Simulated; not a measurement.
# Scatterers in a linear Cu chain, part 2 of 5

Aim: how strongly do single defects scatter electrons in this chain?

DFT LDA, plane waves, PAW; relaxation of a chain's period (the session's first sound run).

So far. Step 2 (The relaxed wire): The cell's length comes to 2.215 Å with no moment.

## Step 3: Bands of the perfect wire

This step: DFT LDA, plane waves, PAW; channels and complex bands of a perfect chain.

At the relaxed period the Bloch states of the perfect chain are found at each energy: those that move forward count the open channels, and those that decay describe how a disturbance dies away inside the wire itself. An energy step of 0.035 eV is under the 0.039 eV that the program asks for its thermal average at 300 K.

input.yaml reads:

```yaml
crystal:
  lattice:
    - [7.5, 0.0, 0.0]
    - [0.0, 7.5, 0.0]
    - [0.0, 0.0, 2.2148083911]
  atoms:
    - { symbol: Cu, position: [0.5, 0.5, 0.0] }
kpoints:
  mp_grid: { grid: [1, 1, 37] }
scf:
  occupations: { method: fermi_dirac, width: 0.05 }
hamiltonian:
  xc: lda
output:
  transmission:
    e_range: [-2, 2]
    de: 0.035
    kmesh: [1, 1]
    reduced_basis: true
    leads: [[0, 0]]
```

Started as:

```sh
$ dft run input.yaml --threads 4 --pin off --max-ram 8192MiB --backend cpu --events-out ev --progress --plain --runs-dir out
```

Numbers of over 12 decimals in the logs are rounded to 6 here.

Log:

```text
[...]
Crystal: 1 atoms, lattice volume = 124.583 Å³
Basis set: ecut = 420 eV, 2463 PW (Γ)
Bands: 14, of which v1, the nominal top of the filled ones, is band 10 counted from 1 (9 counted from 0)
Symmetry: 16 space group operations
[...]
k-points: 19 of 37
[...]
SCF iter   1: F=—  HF=-6553.120114 eV  |F-HF|=—  |Δ(HF+E_count)|=         —  Δρ=5.96e-3  dr2=1.94e-2  ethr=1.77e-3  ⟨swp⟩=5.3  Hψ=1531  notcnv=0
[...]
SCF iter   7: F=-6553.120402 eV  HF=-6553.120402 eV  |F-HF|=1.81e-8  |Δ(HF+E_count)|=   9.64e-8  Δρ=6.01e-6  dr2=2.96e-8  ethr=5.26e-10  ⟨swp⟩=2.5  Hψ=747  notcnv=0
SCF 1 converged in 7 iterations: F = -6553.120402 eV  dr2 = 2.96e-8
[...]
transmission: 3 of 18 steps passed
transmission: 6 of 18 steps passed
[...]
transmission: 18 of 18 steps passed
SCF converged after 7 iterations
Free energy (F): -6553.120402 eV
[...]
Internal energy: -6553.104899 eV  (E = F + TS)
E sigma→0 (E₀):  -6553.112650 eV
Entropy (-TS):   -0.015503 eV (-15.503 meV/atom)
Fermi energy:    -3.533697 eV
[...]
--- Band table (eV; the first three rows and the last of 19) ---
  k-point 0: bands = [... 6 lower, -4.5334, -4.5309, -3.6035, -3.6035, -0.4683, -0.4683, 1.4891, 2.7498]
  k-point 1: bands = [... 6 lower, -4.5301, -4.5277, -3.6268, -3.6268, -0.4327, -0.4327, 1.5105, 2.7715]
  k-point 2: bands = [... 6 lower, -4.5204, -4.5180, -3.6938, -3.6938, -0.3283, -0.3283, 1.5747, 2.8367]
  k-point 18: bands = [... 6 lower, -4.0815, -4.0810, -3.6692, 0.7344, 4.0894, 6.8711, 6.8711, 8.5888]
--- Transmission ---
  basis      : 497 plane waves across, 3 finite elements along
  points     : 1, standing for a mesh of 1 x 1
  filling    : by the input's occupations and mesh, since the crystals that have channels conduct as metals do. If one of these is a semiconductor, that mesh has misplaced its level
  energies   : 115 from -2.000000 to 1.990000 eV about the Fermi level, 0.035000 eV apart; the leads are filled to 0.000000 eV, and channels, transmission and decay are at -0.005000 eV
  crystal 0  : Cu1, at the sites [0, 0], period 2.2148 Å: whole cells are its period
    offset         : up to 0.0000 Å between an atom of the period and one for which it stands
    filled         : 42.5 meV over the level at which it is neutral
    channels       : 1.000000e0 a spin
    conductance    : 1.5593e14 S/m² at 300 K; may be off by some 0.0 % by where its bands' edges are placed, 36.7 % from the distance to neutral
```

The job ended after 9.3 s (4 threads of Arm Neoverse V1, shared host; peak memory 0.41 GiB).

This step gave:

```
energy at zero smearing                                  : -6553.1127 eV
channels at the energy nearest the Fermi level, one spin : 1
conductance of the lead as this run defines it           : 1.132 G₀
band gap                                                 : 0 eV
```

Table of open channels of the lead, one spin by energy, zero at the Fermi level:

| energy (eV) | open channels of the lead, one spin |
| --- | --- |
| -2.000 | 3 |
| -1.895 | 3 |
| -1.790 | 3 |
| -1.685 | 3 |
| -1.615 | 3 |
| -1.510 | 3 |
| -1.405 | 3 |
| -1.300 | 3 |
| -1.195 | 4 |
| -1.090 | 4 |
| -0.985 | 6 |
| -0.915 | 6 |
| -0.810 | 6 |
| -0.705 | 6 |
| -0.600 | 6 |
| -0.495 | 4 |
| -0.390 | 4 |
| -0.285 | 4 |
| -0.215 | 4 |
| -0.110 | 3 |
| -0.005 | 1 |
| 0.100 | 1 |
| 0.205 | 1 |
| 0.310 | 1 |
| 0.415 | 1 |
| 0.485 | 1 |
| 0.590 | 1 |
| 0.695 | 1 |
| 0.800 | 1 |
| 0.905 | 1 |
| 1.010 | 1 |
| 1.115 | 1 |
| 1.185 | 1 |
| 1.290 | 1 |
| 1.395 | 1 |
| 1.500 | 1 |
| 1.605 | 1 |
| 1.710 | 1 |
| 1.815 | 1 |
| 1.885 | 1 |

The slowest values at each energy, most degenerate partners merged, listed up to 1.5 1/Å. Table of Im kz of the slowest decaying states by energy, zero at the Fermi level:

| energy (eV) | decay 1 (Å⁻¹) | decay 2 (Å⁻¹) | decay 3 (Å⁻¹) | decay 4 (Å⁻¹) |
| --- | --- | --- | --- | --- |
| -2.0000 | 0.610 | 1.06 | 1.07 | 1.37 |
| -1.7550 | 0.507 | 0.962 | 0.969 | 1.35 |
| -1.5100 | 0.369 | 0.830 | 0.835 | 1.32 |
| -1.2650 | 0.108 | 0.634 | 0.639 | 1.30 |
| -0.9850 | 1.28 | 1.29 | 1.44 | - |
| -0.7400 | 1.26 | 1.27 | 1.42 | - |
| -0.4950 | 0.301 | 0.302 | 1.24 | 1.24 |
| -0.2500 | 0.671 | 0.672 | 1.21 | 1.22 |
| -0.0050 | 0.125 | 0.226 | 0.859 | 0.859 |
| 0.2400 | 0.258 | 0.385 | 0.990 | 0.990 |
| 0.4850 | 0.325 | 0.491 | 1.09 | 1.09 |
| 0.7650 | 0.370 | 0.584 | 1.09 | 1.15 |
| 1.0100 | 0.391 | 0.650 | 1.06 | 1.13 |
| 1.2550 | 0.401 | 0.707 | 1.02 | 1.12 |
| 1.5000 | 0.399 | 0.756 | 0.989 | 1.11 |
| 1.7450 | 0.388 | 0.799 | 0.954 | 1.09 |

By hand: the program gives 1.5593 × 10^14 S/m² over the cell's cross-section of 56.25 Å² = 5.625 × 10^-19 m², so one cell conducts 8.771 × 10^-5 S. Divided by G0 = 2e²/h = 7.748 × 10^-5 S this is 1.13 G0, a resistance of 11.4 kΩ.

At the computed energy nearest the Fermi level there are 1 channel a spin, and the thermal average gives 1.13 G₀.

## Step 4: Relaxation of the scattering region, 14 atoms, spin none, defect Li placed at the side, top site

This step: DFT LDA, plane waves, PAW; relaxation of a junction in a chain, ends held.

System of this step: linear Cu chain, Li placed at the side, top site. The cell holds 14 atoms: 13 Cu and 1 Li. Cell: a = 7.500 Å, b = 7.500 Å, c = 28.793 Å, α = 90.0°, β = 90.0°, γ = 90.0°. Regions: held atoms, 7 atoms (7 Cu); free atoms, 7 atoms (6 Cu and 1 Li). Vacuum lies along a and b. The structure's axis is c.

7 atoms at the defect are free to relax, while 7 stay where the perfect chain has them, so that the ends still repeat as a lead.

input.yaml reads:

```yaml
crystal:
  lattice:
    - [7.5, 0.0, 0.0]
    - [0.0, 7.5, 0.0]
    - [0.0, 0.0, 28.7925090844]
  atoms:
    - { symbol: Cu, position: [0.5, 0.5, 0.0] }
    - { symbol: Cu, position: [0.5, 0.5, 0.076923077] }
    - { symbol: Cu, position: [0.5, 0.5, 0.153846154] }
    - { symbol: Cu, position: [0.5, 0.5, 0.230769231] }
    - { symbol: Cu, position: [0.5, 0.5, 0.307692308] }
    - { symbol: Cu, position: [0.5, 0.5, 0.384615385] }
    - { symbol: Cu, position: [0.5, 0.5, 0.461538462] }
    - { symbol: Cu, position: [0.5, 0.5, 0.538461538] }
    - { symbol: Cu, position: [0.5, 0.5, 0.615384615] }
    - { symbol: Cu, position: [0.5, 0.5, 0.692307692] }
    - { symbol: Cu, position: [0.5, 0.5, 0.769230769] }
    - { symbol: Cu, position: [0.5, 0.5, 0.846153846] }
    - { symbol: Cu, position: [0.5, 0.5, 0.923076923] }
    - { symbol: Li, position: [0.5, 0.836266667, 0.461538462] }
kpoints:
  mp_grid: { grid: [1, 1, 3] }
scf:
  occupations: { method: fermi_dirac, width: 0.05 }
hamiltonian:
  xc: lda
relax:
  constraints: [{ sites: [0, 1, 2, 3, 10, 11, 12] }]
  f_tol: 0.03
  max_steps: 40
```

Log:

```text
Warning: crystal.symmetry: narrowed to the stabiliser of the relax constraints — unitary ops 4 → 2; lowered at sites 3, 9 (the operations that carried what is held of a site onto what its image site leaves free; the constrained walk keeps no symmetry that its constraints do not admit)
[...]
Crystal: 14 atoms, lattice volume = 1619.579 Å³
Basis set: ecut = 420 eV, 31649 PW (Γ)
Bands: 150, of which v1, the nominal top of the filled ones, is band 125 counted from 1 (124 counted from 0)
Symmetry: 2 space group operations
k-points: 2 of 3 (time reversal used)
[...]
SCF iter   1: F=—  HF=-85393.350370 eV  |F-HF|=—  |Δ(HF+E_count)|=         —  Δρ=5.28e-3  dr2=2.89e0  ethr=1.77e-3  ⟨swp⟩=7.0  Hψ=1246  notcnv=0  defer=17
[...]
SCF iter  12: F=-85393.171662 eV  HF=-85393.171671 eV  |F-HF|=8.95e-6  |Δ(HF+E_count)|=   6.29e-6  Δρ=2.38e-5  dr2=1.21e-5  ethr=9.00e-9  ⟨swp⟩=2.0  Hψ=965  notcnv=0
SCF 1 converged in 12 iterations: F = -85393.171662 eV  dr2 = 1.21e-5
[...]
relax step   1: F+E_penalty+E_count = -85393.17166215 eV  Δ(F+E_penalty+E_count) = +0.000e0 eV  max|allowed force component| = 6.386e-1 eV/Å  Δτ_max = 0.0000 Å  (12 SCF iters, dr2 threshold 2.25e-5 eV, accepted)
[...]
SCF iter   7: F=-85393.300828 eV  HF=-85393.300853 eV  |F-HF|=2.48e-5  |Δ(HF+E_count)|=   1.09e-6  Δρ=3.37e-5  dr2=2.44e-5  ethr=1.02e-8  ⟨swp⟩=4.0  Hψ=920  notcnv=0
SCF 2 converged in 7 iterations: F = -85393.300828 eV  dr2 = 2.44e-5
[...]
relax step   2: F+E_penalty+E_count = -85393.30082801 eV  Δ(F+E_penalty+E_count) = -1.292e-1 eV  max|allowed force component| = 3.640e-1 eV/Å  Δτ_max = 0.1948 Å  (7 SCF iters, dr2 threshold 2.55e-5 eV, accepted)
SCF iter   1: F=—  HF=-85393.508855 eV  |F-HF|=—  |Δ(HF+E_count)|=         —  Δρ=4.09e-3  dr2=1.61e-1  ethr=4.50e-4  ⟨swp⟩=6.0  Hψ=880  notcnv=0  defer=32
[...]
SCF iter  10: F=-85393.464798 eV  HF=-85393.464800 eV  |F-HF|=2.06e-6  |Δ(HF+E_count)|=   1.41e-7  Δρ=1.08e-5  dr2=2.53e-6  ethr=3.31e-9  ⟨swp⟩=3.0  Hψ=781  notcnv=0
SCF 3 converged in 10 iterations: F = -85393.464798 eV  dr2 = 2.53e-6
relax step   3: F+E_penalty+E_count = -85393.46479759 eV  Δ(F+E_penalty+E_count) = -1.640e-1 eV  max|allowed force component| = 4.501e-1 eV/Å  Δτ_max = 0.1956 Å  (10 SCF iters, dr2 threshold 8.28e-6 eV, accepted)
[...]
relax step   4: F+E_penalty+E_count = -85393.62735761 eV  Δ(F+E_penalty+E_count) = -1.626e-1 eV  max|allowed force component| = 3.031e-1 eV/Å  Δτ_max = 0.1940 Å  (9 SCF iters, dr2 threshold 6.58e-5 eV, accepted)
[...]
relax step   5: F+E_penalty+E_count = -85393.69764051 eV  Δ(F+E_penalty+E_count) = -7.028e-2 eV  max|allowed force component| = 1.670e-1 eV/Å  Δτ_max = 0.2000 Å  (11 SCF iters, dr2 threshold 4.17e-5 eV, accepted)
[...]
relax step   6: F+E_penalty+E_count = -85393.74563371 eV  Δ(F+E_penalty+E_count) = -4.799e-2 eV  max|allowed force component| = 1.522e-1 eV/Å  Δτ_max = 0.2000 Å  (12 SCF iters, dr2 threshold 8.47e-6 eV, accepted)
[...]
relax step   7: F+E_penalty+E_count = -85393.77788967 eV  Δ(F+E_penalty+E_count) = -3.226e-2 eV  max|allowed force component| = 1.739e-1 eV/Å  Δτ_max = 0.1949 Å  (11 SCF iters, dr2 threshold 7.03e-6 eV, accepted)
[...]
relax step   8: F+E_penalty+E_count = -85393.79676710 eV  Δ(F+E_penalty+E_count) = -1.888e-2 eV  max|allowed force component| = 4.506e-2 eV/Å  Δτ_max = 0.2000 Å  (10 SCF iters, dr2 threshold 2.51e-5 eV, accepted)
[...]
relax step   9: F+E_penalty+E_count = -85393.79875867 eV  Δ(F+E_penalty+E_count) = -1.992e-3 eV  max|allowed force component| = 3.407e-2 eV/Å  Δτ_max = 0.0542 Å  (12 SCF iters, accepted)
SCF iter   1: F=—  HF=-85393.801907 eV  |F-HF|=—  |Δ(HF+E_count)|=         —  Δρ=6.88e-4  dr2=5.15e-3  ethr=2.23e-5  ⟨swp⟩=4.0  Hψ=576  notcnv=0  defer=36
[...]
SCF iter  11: F=-85393.799435 eV  HF=-85393.799435 eV  |F-HF|=2.71e-8  |Δ(HF+E_count)|=   7.26e-9  Δρ=1.31e-6  dr2=3.62e-8  ethr=4.00e-11  ⟨swp⟩=3.0  Hψ=783  notcnv=0
SCF 10 converged in 11 iterations: F = -85393.799435 eV  dr2 = 3.62e-8
relax step  10: F+E_penalty+E_count = -85393.79943486 eV  Δ(F+E_penalty+E_count) = -6.762e-4 eV  max|allowed force component| = 8.744e-3 eV/Å  Δτ_max = 0.0402 Å  (11 SCF iters, accepted)
SCF converged after 11 iterations
Free energy (F): -85393.799435 eV
[...]
Internal energy: -85393.682639 eV  (E = F + TS)
E sigma→0 (E₀):  -85393.741037 eV
Entropy (-TS):   -0.116796 eV (-8.343 meV/atom)
Fermi energy:    -3.077305 eV
[...]
--- Forces (eV/Å), atoms counted from 1 ---
  atom   1  Cu    -0.00000000    -0.00719378    -0.00763248
  atom   2  Cu     0.00000000    -0.03130859     0.00404080
  atom   3  Cu     0.00000000    -0.04875003     0.00745629
  atom   4  Cu     0.00000000     0.08796077     0.58606831
  atom   5  Cu    -0.00000000     0.00067275    -0.00401943
  atom   6  Cu     0.00000000    -0.00508916     0.00770257
  atom   7  Cu    -0.00000000     0.00068861    -0.00874435
  atom   8  Cu     0.00000000    -0.00281771     0.00643831
  atom   9  Cu    -0.00000000     0.00203529    -0.00166430
  atom  10  Cu     0.00000000     0.00013457     0.00070791
  atom  11  Cu    -0.00000000    -0.12207053    -0.57049678
  atom  12  Cu    -0.00000000     0.09607829    -0.02702928
  atom  13  Cu     0.00000000     0.03217676     0.00926009
  atom  14  Li    -0.00000000    -0.00256675    -0.00215457
  max |Σ_I F_I| component: 6.69e-5 eV/Å
--- Relaxed structure (10 steps of the walk, 10 accepted, 0 SCFs on fresh bases) ---
  F+E_penalty+E_count = -85393.79943486 eV   max|allowed force component| = 8.744e-3 eV/Å
  atoms:
    - { symbol: Cu, position: [0.5, 0.5, 7.142856246953958e-11] }
    - { symbol: Cu, position: [0.5, 0.5, 0.076923] }
    - { symbol: Cu, position: [0.5, 0.5, 0.153846] }
    - { symbol: Cu, position: [0.5, 0.5, 0.230769] }
    - { symbol: Cu, position: [0.5, 0.440532, 0.309633] }
    - { symbol: Cu, position: [0.5, 0.492818, 0.389038] }
    - { symbol: Cu, position: [0.5, 0.421358, 0.466859] }
    - { symbol: Cu, position: [0.5, 0.532160, 0.540978] }
    - { symbol: Cu, position: [0.5, 0.480959, 0.620083] }
    - { symbol: Cu, position: [0.5, 0.595616, 0.693520] }
    - { symbol: Cu, position: [0.5, 0.5, 0.769231] }
    - { symbol: Cu, position: [0.5, 0.5, 0.846154] }
    - { symbol: Cu, position: [0.5, 0.5, 0.923077] }
    - { symbol: Li, position: [0.5, 0.724263, 0.457752] }
```

Wall time 2.8 min (4 threads); peak memory 2.1 GiB; 9.7 min of CPU time.

Relaxation path:

| step | energy less that of the first step (eV) | largest force component (eV/Å) |
| --- | --- | --- |
| 1 | 0.0000 | 0.6386 |
| 2 | -0.1292 | 0.3640 |
| 3 | -0.2931 | 0.4501 |
| 4 | -0.4557 | 0.3031 |
| 5 | -0.5260 | 0.1670 |
| 6 | -0.5740 | 0.1522 |
| 7 | -0.6062 | 0.1739 |
| 8 | -0.6251 | 0.0451 |
| 9 | -0.6271 | 0.0341 |
| 10 | -0.6278 | 0.0087 |

The atoms that moved most (Å):

| atom | dx | dy | dz | length |
| --- | --- | --- | --- | --- |
| Li14 | 0.000 | -0.840 | -0.109 | 0.847 |
| Cu10 | 0.000 | 0.717 | 0.035 | 0.718 |
| Cu7 | 0.000 | -0.590 | 0.153 | 0.609 |
| Cu5 | 0.000 | -0.446 | 0.056 | 0.449 |
| Cu8 | 0.000 | 0.241 | 0.072 | 0.252 |
| Cu9 | 0.000 | -0.143 | 0.135 | 0.197 |
| Cu6 | 0.000 | -0.054 | 0.127 | 0.138 |

The relaxed structure:

```cif
data_structure
_symmetry_space_group_name_H-M 'P 1'
_symmetry_Int_Tables_number 1
_cell_length_a 7.5000
_cell_length_b 7.5000
_cell_length_c 28.7925
_cell_angle_alpha 90.000
_cell_angle_beta 90.000
_cell_angle_gamma 90.000
_cell_volume 1619.58
loop_
_atom_site_label
_atom_site_type_symbol
_atom_site_fract_x
_atom_site_fract_y
_atom_site_fract_z
_atom_site_occupancy
Cu1 Cu 0.50000 0.50000 0.00000 1
Cu2 Cu 0.50000 0.50000 0.07692 1
Cu3 Cu 0.50000 0.50000 0.15385 1
Cu4 Cu 0.50000 0.50000 0.23077 1
Cu5 Cu 0.50000 0.44053 0.30963 1
Cu6 Cu 0.50000 0.49282 0.38904 1
Cu7 Cu 0.50000 0.42136 0.46686 1
Cu8 Cu 0.50000 0.53216 0.54098 1
Cu9 Cu 0.50000 0.48096 0.62008 1
Cu10 Cu 0.50000 0.59562 0.69352 1
Cu11 Cu 0.50000 0.50000 0.76923 1
Cu12 Cu 0.50000 0.50000 0.84615 1
Cu13 Cu 0.50000 0.50000 0.92308 1
Li14 Li 0.50000 0.72426 0.45775 1
```

Numbers from this step:

```
energy at zero smearing : -85393.7410 eV
```

The largest force component on a free atom ends at 0.009 eV/Å, under the limit of 0.03. Li ends nearest to Cu at 2.29 Å, Cu at 2.63 Å and Cu at 2.80 Å. 2 atoms of the wire itself, hydrogen apart, moved by over 0.45 Å, up to 0.72 Å.

(Continued in part 3 of 5.)

[Logs are printed without paths, hosts, clocks, repeated set-up lines and the standing remarks that a program may print on its own settings, such as how far it seeks lower states.]

[Hosts, paths, dates, database ids (printed as entryN), source tags and the programs' standing remarks are cut or masked in the printed files.]
